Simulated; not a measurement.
# Quasiparticle gap of InSe/InSe (GaSe type bilayer), part 2 of 2

How far does one-shot GW move the PBEsol gap of InSe/InSe (GaSe type bilayer)?

PBEsol, then G0W0 on it, plane waves, PAW. Known limits of the many-body steps: finite bands, screening cutoff and k mesh; no spin-orbit coupling in G0W0; d shells not analysed.

So far. Step 2 (Relaxation): The program's warnings for this run: band table not solved further. Step 3 (The PBEsol band structure): Over mesh and path the gap is 1.125 eV, from k = (0.067, 0.067, 0.000) to k = Γ. The least direct gap found is 1.231 eV, at k = Γ. On the 6×6×1 mesh alone the same run gives 1.175 eV, so that mesh misses an edge of PBEsol: 1.175 − 1.125 = +0.050 eV.

### Step 4. The quasiparticle correction

G0W0 replaces the xc potential by a self-energy built once from the orbitals of the start. Levels are corrected in the window of bands that the input names, at points of the mesh.

This step: G0W0 on PBEsol, plane waves, PAW; PAW set soft_1.

Contents of input.yaml:

```yaml
crystal:
  lattice:
    - [3.9571660273, 0.0, 0.0]
    - [-1.9785830136, 3.4270063066, 0.0]
    - [0.0, 0.0, 50.1]
  atoms:
    - { symbol: In, position: [0.3333333333, 0.6666666667, 0.4467282312] }
    - { symbol: In, position: [0.3333333333, 0.6666666667, 0.3917902105] }
    - { symbol: Se, position: [0.6666666667, 0.3333333333, 0.4725205434] }
    - { symbol: Se, position: [0.6666666667, 0.3333333333, 0.3659201593] }
    - { symbol: In, position: [0.0, 0.0, 0.6082083365] }
    - { symbol: In, position: [0.0, 0.0, 0.5532742496] }
    - { symbol: Se, position: [0.3333333333, 0.6666666667, 0.6340798407] }
    - { symbol: Se, position: [0.3333333333, 0.6666666667, 0.5275149066] }
  periodic: [true, true, false]
kpoints:
  mp_grid: { grid: [6, 6, 1] }
hamiltonian:
  xc: pbesol
  pseudopotentials: { kind: paw, paw: { folder: soft_1 }, xc_functional: pbe }
scf:
  occupations: { method: fixed }
  convergence: { dr2_threshold: 1.0e-10 }
gw:
  n_empty_bands: 1103
  ecut_chi: 80.0
  qp_bands: [v2, c2]
  qp_kpoints: band_edges
  screening: { model: contour_deformation }
```

The run is started by

```
$ dft run input.yaml --threads 2 --pin off --max-ram 92160MiB --backend cuda --events-out ev --progress --plain --runs-dir out --devices 1 --max-vram 13GiB
```

Numbers of over 12 decimals in the logs are rounded to 6 here.

The program printed:

```text
GPUs: using 1 of 1 available (devices: 1).
[...]
GPU FFT provider: cuFFT
GPU libraries: cuBLAS 13.8.2, cuFFT 12.4.0, cuSOLVER 12.3.4
Crystal: 8 atoms, lattice volume = 679.418 Å³
Basis set: ecut = 420 eV, 13463 PW (Γ)
Bands: 70, of which v1, the nominal top of the filled ones, is band 58 counted from 1 (57 counted from 0)
Symmetry: 6 space group operations
[...]
k-points: 7 of 36 (time reversal used)
[...]
GPU buffer pool allocated for 262440 grid points (all kernels)
[...]
SCF iter  16: F=-43802.498710 eV  HF=-43802.498710 eV  |F-HF|=2.84e-10  |Δ(HF+E_count)|=  7.28e-11  Δρ=3.21e-8  dr2=3.25e-11  ethr=1.00e-12  ⟨swp⟩=1.6  Hψ=1104  notcnv=0
SCF 1 converged in 16 iterations: F = -43802.498710 eV  dr2 = 3.25e-11
[...]
the band table was solved once the SCF had ended and its energy, with any forces and stress, was formed, with the checks that follow a solve (2374 applications of the Hamiltonian). They found nothing against the state; the energy, forces and stress were not computed again (output.eigenvalues in the input reference)
[...]
G₀W₀ screening: q 1/7
[... further progress lines ...]
SCF converged after 16 iterations
Free energy (F): -43802.498710 eV
[...]
Internal energy: -43802.498710 eV  (E = F + TS)
E sigma→0 (E₀):  -43802.498710 eV
Fermi energy:    -5.642978 eV
[...]
--- Band table (eV; the first three rows and the last of 7) ---
  k-point 0: bands = [... 54 lower, -6.3407, -6.2690, -6.2690, -5.6995, -4.4682, -3.6735, -3.0620, -2.9439, ... 8 higher]
  k-point 1: bands = [... 54 lower, -6.6505, -6.5259, -6.2196, -5.6430, -3.3847, -3.1227, -2.4538, -2.3440, ... 8 higher]
  k-point 2: bands = [... 54 lower, -7.1688, -6.9996, -6.4937, -6.2923, -3.7211, -3.4769, -3.2799, -3.0240, ... 8 higher]
  k-point 6: bands = [... 54 lower, -7.4943, -7.3386, -7.1524, -6.9216, -3.6496, -3.5263, -2.7707, -2.7267, ... 8 higher]
  ° read free of the cell's end (the report's vacuum.weakly_bound_levels)
--- G₀W₀: contour deformation, 7 samples at zero and on the imaginary axis and 2 off it, 36 q-points, 1103 empty bands' worth ---
  eigenvalues of the whole cell's RPA ε∞ on this k-mesh (on a slab, of 1 + 4πα/V) = 1.2841, 3.5224, 3.5224; static W/v taken at q = 0 is 0.422516
  bands read: the sum over 1161 bands ends inside a degenerate multiplet in 1 slot, whose members it reads at an even weight; the widest, k=0: bands 1161 to 1162 (counted from 1) at 1/2 each
  gw.qp_kpoints: band_edges: 6 of 7 stored k-points solved, in 1 pass; an edge of the gap read off the rows below is read off those points alone
    valence top: of the k-points left out ik 5 came nearest to being solved in a further pass, in band 58 (counted from 1, as in the quasiparticle table): it holds the edge there only if its correction is more favourable than any solved in that band by at least 0.943 eV; those differ by 0.149 eV
    conduction bottom: of the k-points left out ik 5 came nearest to being solved in a further pass, in band 59 (counted from 1, as in the quasiparticle table): it holds the edge there only if its correction is more favourable than any solved in that band by at least 0.933 eV; those differ by 0.284 eV
    ik  band        ε_KS         Σx   Σc(E_QP)       V_xc       Z   E_QP_lin       E_QP  E_QP is
     0    57     -6.2690   -18.1503     1.6628   -15.9966  0.7480    -6.7655    -6.7599  root
     0    58     -5.6995   -15.3412     0.9260   -14.0071  0.7532    -6.1109    -6.1076  root
     0    59     -4.4682   -10.4270    -2.9760   -13.8499  0.7771    -4.0182    -4.0213  root
     0    60     -3.6735   -10.3961    -3.1403   -14.0671  0.7659    -3.1426    -3.1428  root
     1    57     -6.2196   -15.6835     1.3683   -13.7715  0.7446    -6.7766    -6.7633  root
     1    58     -5.6430   -16.2452     1.1433   -14.6343  0.7529    -6.1150    -6.1106  root
     1    59     -3.3847   -10.8425    -3.3248   -14.7280  0.7660    -2.8175    -2.8239  root
     1    60     -3.1227   -10.6396    -3.4440   -14.6672  0.7604    -2.5307    -2.5390  root
     2    57     -6.4937   -15.6632     1.3528   -13.7669  0.7452    -7.0455    -7.0372  root
     2    58     -6.2923   -15.6810     1.2496   -13.9059  0.7495    -6.8246    -6.8178  root
     2    59     -3.7211    -7.5707    -3.3720   -11.3309  0.7803    -3.3300    -3.3329  root
     2    60     -3.4769    -9.2245    -3.4349   -13.1618  0.7706    -2.9688    -2.9744  root
     3    57     -7.0241   -15.2429     1.4574   -13.2173  0.7416    -7.6018    -7.5923  root
     3    58     -6.8875   -15.0813     1.3466   -13.1823  0.7456    -7.4488    -7.4400  root
     3    59     -3.9818    -8.4927    -3.2438   -12.1333  0.7783    -3.5821    -3.5849  root
     3    60     -3.8863    -8.9709    -3.2716   -12.6742  0.7755    -3.4511    -3.4546  root
     4    57     -6.1911   -15.8659     1.3080   -14.0214  0.7478    -6.7354    -6.7276  root
     4    58     -6.0237   -16.2727     1.2902   -14.4744  0.7499    -6.5377    -6.5317  root
     4    59     -2.9138   -10.5781    -3.6205   -14.7995  0.7599    -2.3035    -2.3128  root
     4    60     -2.7437    -9.7871    -3.6438   -13.9911  0.7593    -2.1765    -2.1836  root
     6    57     -7.1524   -14.9599     1.3334   -13.0416  0.7489    -7.7483    -7.7374  root
     6    58     -6.9216   -15.6737     1.4417   -13.6749  0.7469    -7.4869    -7.4787  root
     6    59     -3.6496    -7.3079    -3.2405   -10.8652  0.7764    -3.3309    -3.3329  root
     6    60     -3.5263    -7.3022    -3.2353   -10.8507  0.7748    -3.2110    -3.2131  root
```

It took 2 min on 1 × NVIDIA H100 80GB HBM3 (shared by 6 runs) with 2 threads of AMD EPYC 7R13 (Zen 3), shared host; peak memory 4.8 GiB.

This step gave:

- bands summed: 1161
- plane waves in the screening matrix: 1051
- q-points in the mesh: 36
- G0W0 gap over the corrected points: 2.086 eV
- k of the valence top: 0, 0, 0
- k of the conduction bottom: 0, 0, 0
- starting gap on the mesh: 1.175 eV
- Z at the valence top: 0.7532
- Z at the conduction bottom: 0.7771
- least direct G0W0 gap over the corrected points: 2.086 eV

Over 6 of 7 irreducible mesh points the G0W0 gap is 2.086 eV, direct, at k = Γ. The PBEsol gap of this run on the mesh is 1.175 eV. Other states bound it: the two that bound the G0W0 gap lie 1.231 eV apart in PBEsol, so state for state the correction is 2.086 − 1.231 = +0.855 eV, while gap against gap it is 2.086 − 1.175 = +0.911 eV.

Labels follow the order of the start: v1 is the top filled band, c1 the lowest empty one; levels that stay degenerate share a row, the window can cut a multiplet, doubted levels are not marked in this list, bands outside the window were not corrected, and the list may be a part of the corrected levels. The levels before and after the correction (eV, zero at the valence-band top of each column):

```tsv
	conduction bottom	valence top
Kohn-Sham	1.17	0.00
G0W0	2.09	0.00
```

```tsv
	level	occupation	energy (eV)
Kohn-Sham	Γ v2	2	-0.626
Kohn-Sham	Γ v1	2	-0.056
Kohn-Sham	Γ c1	0	1.175
Kohn-Sham	Γ c2	0	1.969
G0W0	Γ v2	2	-0.652
G0W0	Γ v1	2	0.000
G0W0	Γ c1	0	2.086
G0W0	Γ c2	0	2.965
```

The parts of the quasiparticle energy for the two states that bound the G0W0 gap, in eV on the run's own scale (QP = start + Σx + Σc − Vxc, with Σc at the quasiparticle energy):

```tsv
edge	k	band	start	Σx	Σc	Vxc	Z	QP
valence top	Γ	58	−5.699	−15.341	0.926	−14.007	0.753	−6.108
conduction bottom	Γ	59	−4.468	−10.427	−2.976	−13.850	0.777	−4.021
```

### Step 5. Spin-orbit coupling

This run has two-component orbitals with spin-orbit coupling.

This step: DFT, PBEsol with spin-orbit coupling, plane waves, PAW; PAW set soft_1.

input.yaml: that of step 4 with these lines changed.

```diff
@@ -17,13 +17,25 @@
   mp_grid: { grid: [6, 6, 1] }
+  band_path:
+    path:
+      - [0.0, 0.0, 0.0]
+      - [0.5, 0.0, 0.0]
+      - [0.3333333333, 0.3333333333, 0.0]
+      - [0.0666666667, 0.0666666667, 0.0]
+    npoints: 1
 hamiltonian:
   xc: pbesol
-  pseudopotentials: { kind: paw, paw: { folder: soft_1 }, xc_functional: pbe }
+  pseudopotentials: { kind: paw_fr, paw: { folder: soft_1 }, xc_functional: pbe }
 scf:
-  occupations: { method: fixed }
-  convergence: { dr2_threshold: 1.0e-10 }
-gw:
-  n_empty_bands: 1103
-  ecut_chi: 80.0
-  qp_bands: [v2, c2]
-  qp_kpoints: band_edges
-  screening: { model: contour_deformation }
+  occupations: { method: fermi_dirac, width: 0.02 }
+  n_extra_bands: 12
+magnetization:
+  noncollinear: true
+  spin_orbit: true
+output:
+  eigenvalues: true
+  forces: true
+  stress: true
+  write_density: true
+  write_potential: true
+  elf: true
+  volumetric_format: npy
```

The program printed:

```text
[...]
GPUs: using 1 of 1 available (devices: 1).
[...]
non-collinear run that drives no moment, with spin-orbit: no starting moment large enough to seed its density (crystal.atoms[].spin), no starting occupations that ask for one, no magnetisation constraint and no magnetic field, so the semilocal B_xc is pinned to zero
[...]
GPU FFT provider: cuFFT
GPU libraries: cuBLAS 13.8.2, cuFFT 12.4.0, cuSOLVER 12.3.4
Crystal: 8 atoms, lattice volume = 679.418 Å³
Basis set: ecut = 420 eV, 13463 PW (Γ), exchange–correlation on 54×54×720 points (8 copies of the dense FFT grid, shifted against one another)
Bands: 128, of which v1, the nominal top of the filled ones, is band 116 counted from 1 (115 counted from 0)
Symmetry: 6 space group operations + 6 with time reversal
[...]
k-points: 7 of 36 (time reversal used)
Projection manifold: j_resolved (fully-relativistic pseudo-atomic orbitals)
[...]
GPU buffer pool allocated for 262440 grid points (all kernels)
[...]
SCF iter   1: F=—  HF=-43811.520964 eV  |F-HF|=—  |Δ(HF+E_count)|=         —  Δρ=1.67e-2  dr2=3.34e0  dr2_m=0.00e0 (ungated)  ethr=2.89e-3  |M|=0.00e0 ∫|m|=0.00e0 μB  |m|>n=0.0e0 m-floor=0.0e0 τ_xc=0.0e0  β_m=0.30  ⟨swp⟩=1.0  Hψ=6449  notcnv=0
[...]
spin=Noncollinear: Resta preconditioning applied to the charge; magnetization (m_x, m_y, m_z) channels mix plain (no charge-response kernel on spin).
[...]
site 3: m = (+0.0000, +0.0000, +0.0000) μB, |m| = 0.0000 μB  (R = 1.08 Å)
  site 4: m = (+0.0000, +0.0000, +0.0000) μB, |m| = 0.0000 μB  (R = 1.08 Å)
  site 5: m = (+0.0000, +0.0000, +0.0000) μB, |m| = 0.0000 μB  (R = 1.08 Å)
  site 6: m = (+0.0000, +0.0000, +0.0000) μB, |m| = 0.0000 μB  (R = 1.08 Å)
  site 7: m = (+0.0000, +0.0000, +0.0000) μB, |m| = 0.0000 μB  (R = 1.08 Å)
Free energy (F): -43810.634669 eV
[...]
Internal energy: -43810.634669 eV  (E = F + TS)
E sigma→0 (E₀):  -43810.634669 eV
Fermi energy:    -5.021634 eV
[...]
--- Forces (eV/Å), atoms counted from 1 ---
  atom   1  In    -0.00000000    -0.00000000    -0.03861500
  atom   2  In    -0.00000000    -0.00000000    -0.04715632
  atom   3  Se    -0.00000000    -0.00000000    -0.00579992
  atom   4  Se     0.00000000    -0.00000000    -0.05865466
  atom   5  In    -0.00000000    -0.00000000     0.04673464
  atom   6  In    -0.00000000    -0.00000000     0.03577182
  atom   7  Se     0.00000000     0.00000000     0.05877290
  atom   8  Se     0.00000000     0.00000000     0.00895892
  max |Σ_I F_I| component: 1.24e-5 eV/Å
--- 2D stress c σ (N/m, compression-positive) ---
        2.366347       0.000000       0.000000
       -0.000000       2.366347       0.000000
        0.000000       0.000000       0.000000
  P = ½ c Tr σ = 2.3663 N/m
--- Band table (eV; the first three rows and the last of 7) ---
  k-point 0: bands = [... 112 lower, -6.1185, -6.1185, -5.6507, -5.6507, -4.4584, -4.4584, -3.6673, -3.6673, ... 8 higher]
  k-point 1: bands = [... 112 lower, -6.1838, -6.1826, -5.6251, -5.6184, -3.3765, -3.3758, -3.1200, -3.1138, ... 8 higher]
  k-point 2: bands = [... 112 lower, -6.4782, -6.4670, -6.2774, -6.2691, -3.7222, -3.7154, -3.4731, -3.4691, ... 8 higher]
  k-point 6: bands = [... 112 lower, -7.1973, -7.1021, -6.9482, -6.8918, -3.6604, -3.6263, -3.5264, -3.5121, ... 8 higher]
[key lines of the parts left out:]
SCF converged after 12 iterations
Magnetization: |M| = 0.0000 μB,  M = (+0.0000, +0.0000, +0.0000) μB
```

Wall time 15 s (1 × NVIDIA H100 80GB HBM3 (shared by 6 runs) with 2 threads); peak memory 1.8 GiB; 14 s of CPU time.

Numbers from this step:

```
gap                             : 1.105 eV
valence top at                  : k = (0.067, 0.067, 0.000)
conduction bottom at            : Γ
least direct gap                : 1.192 eV
cell height                     : 50.10 Å
thickness between outer atoms   : 13.43 Å
ionisation potential (top face) : 5.570 eV
electron affinity (top face)    : 4.465 eV
```

Over mesh and listed points the gap is 1.105 eV, from k = (0.067, 0.067, 0.000) to k = Γ. The least direct gap found is 1.192 eV, at k = Γ. On the 6×6×1 mesh alone the same run gives 1.160 eV, so that mesh misses an edge of PBEsol+SOC: 1.160 − 1.105 = +0.055 eV. PBEsol+SOC against PBEsol: 1.105 − 1.125 = −0.020 eV, with the same mesh, set of files (read in its fully relativistic form for the spin-orbit run) and cutoff, and both edges at the same k points. The spin-orbit run sees mesh and listed points alone, so its gap is an upper bound: the coupling can move an edge off these points, the more so as this crystal has no centre of inversion, and the change over the zone, its sign included where it is small, is not known. The program's warnings for this run: xc potential rough in thin density.

### Step 6. Side by side

Each gap is the least one over the points named; times are wall times on shared hosts, not benchmarks. A G0W0 time includes the run's own self-consistent start. Runs with listed points see these and the mesh alone, so an edge that moves elsewhere is missed. Rows marked * are further runs, not shown as steps, whose inputs differ from the G0W0 step on the same start in the columns given; solver thresholds can differ too.

```tsv
level	mesh	files, cutoff	bands summed, screening	points	gap (eV)	valence top	conduction bottom	least direct gap (eV)	time
PBEsol	6×6×1	soft_1 PAW, 420 eV	-	mesh and path	1.125	(0.067, 0.067, 0.000)	Γ	1.231	16 s
PBEsol+SOC	6×6×1	soft_1 PAW, 420 eV	-	mesh and listed points	1.105	(0.067, 0.067, 0.000)	Γ	1.192	15 s
G0W0@PBEsol*	6×6×1	soft_1 PAW, 420 eV	508, 44 eV	6 of 7 irreducible mesh points	2.051	(0.000, 0.167, 0.000)	Γ	2.069	42 s
G0W0@PBEsol	6×6×1	soft_1 PAW, 420 eV	1161, 80 eV	6 of 7 irreducible mesh points	2.086	Γ	Γ	2.086	2 min
```

### Step 7. Summary of results

| Item | Value |
| --- | --- |
| PBEsol gap over mesh and path | 1.125 eV, from k = (0.067, 0.067, 0.000) to k = Γ |
| G0W0@PBEsol gap over 6 of 7 irreducible mesh points | 2.086 eV, direct, at k = Γ |
| PBEsol+SOC gap over mesh and listed points | 1.105 eV |
| GW settings | 6×6×1 mesh, 1103 empty bands, screening to 80 eV, PAW set soft_1 files |
| known limits | finite bands, screening cutoff and k mesh; no spin-orbit coupling in G0W0; d shells not analysed |

In words: Over 6 of 7 irreducible mesh points the G0W0 gap is 2.086 eV, direct, at k = Γ. The PBEsol gap of this run on the mesh is 1.175 eV. Other states bound it: the two that bound the G0W0 gap lie 1.231 eV apart in PBEsol, so state for state the correction is 2.086 − 1.231 = +0.855 eV, while gap against gap it is 2.086 − 1.175 = +0.911 eV. The valence state moves by −6.108 − (−5.699) = −0.409 eV and the conduction state by −4.021 − (−4.468) = +0.447 eV, on the run's own scale; how far single levels stand from their limit in bands is not shown. Over mesh and path, PBEsol puts the valence top at k = (0.067, 0.067, 0.000), where no G0W0 correction was computed. The G0W0 gap over the whole zone is therefore not known from this run; at its settings it can only be equal to or under the 2.086 eV found, and no correction is carried over from another point. For the start itself the gap is 1.125 eV over mesh and path and 1.175 eV on the mesh of the G0W0 run. From 508 bands and 44 eV to 1161 bands and 80 eV the gap moves by 2.086 − 2.051 = +0.035 eV; bands and screening cutoff rise together, so their parts are not told apart. The states that bound the gap change along the series, so no limit is drawn and it is not known. PBEsol+SOC against PBEsol: 1.105 − 1.125 = −0.020 eV, with the same mesh, set of files (read in its fully relativistic form for the spin-orbit run) and cutoff, and both edges at the same k points. The spin-orbit run sees mesh and listed points alone, so its gap is an upper bound: the coupling can move an edge off these points, the more so as this crystal has no centre of inversion, and the change over the zone, its sign included where it is small, is not known. What spin-orbit coupling does to the G0W0 levels was not computed, so no sum with the G0W0 gap is formed. The G0W0 runs are scalar-relativistic. One-shot GW is known to converge slowly in bands for compounds with shallow d shells. The cell holds In; the filling of the d shell and its place against the gap were not analysed here. No pair of G0W0 runs that differ in the mesh alone is shown (6×6×1 is a supercell whose nearest images lie 24 Å apart), so the error from the mesh is not known here. G0W0 is shown with one set of atomic data (soft_1 PAW), so the error from the files is not known here.

[Paths, hosts, dates, memory and timing lines, banners, echoed tables and standing remarks are left out of the program output.]

[Logs are printed without paths, hosts, clocks, repeated set-up lines and the standing remarks that a program may print on its own settings, such as how far it seeks lower states.]

[Runs of the session that timed out or met a known fault of the program may be left out.]

[Cells called generated may have been cut or substituted from an entry of the Crystallography Open Database or the Materials Project.]

[Hosts, paths, dates, database ids (printed as entryN), source tags and the programs' standing remarks are cut or masked in the printed files.]
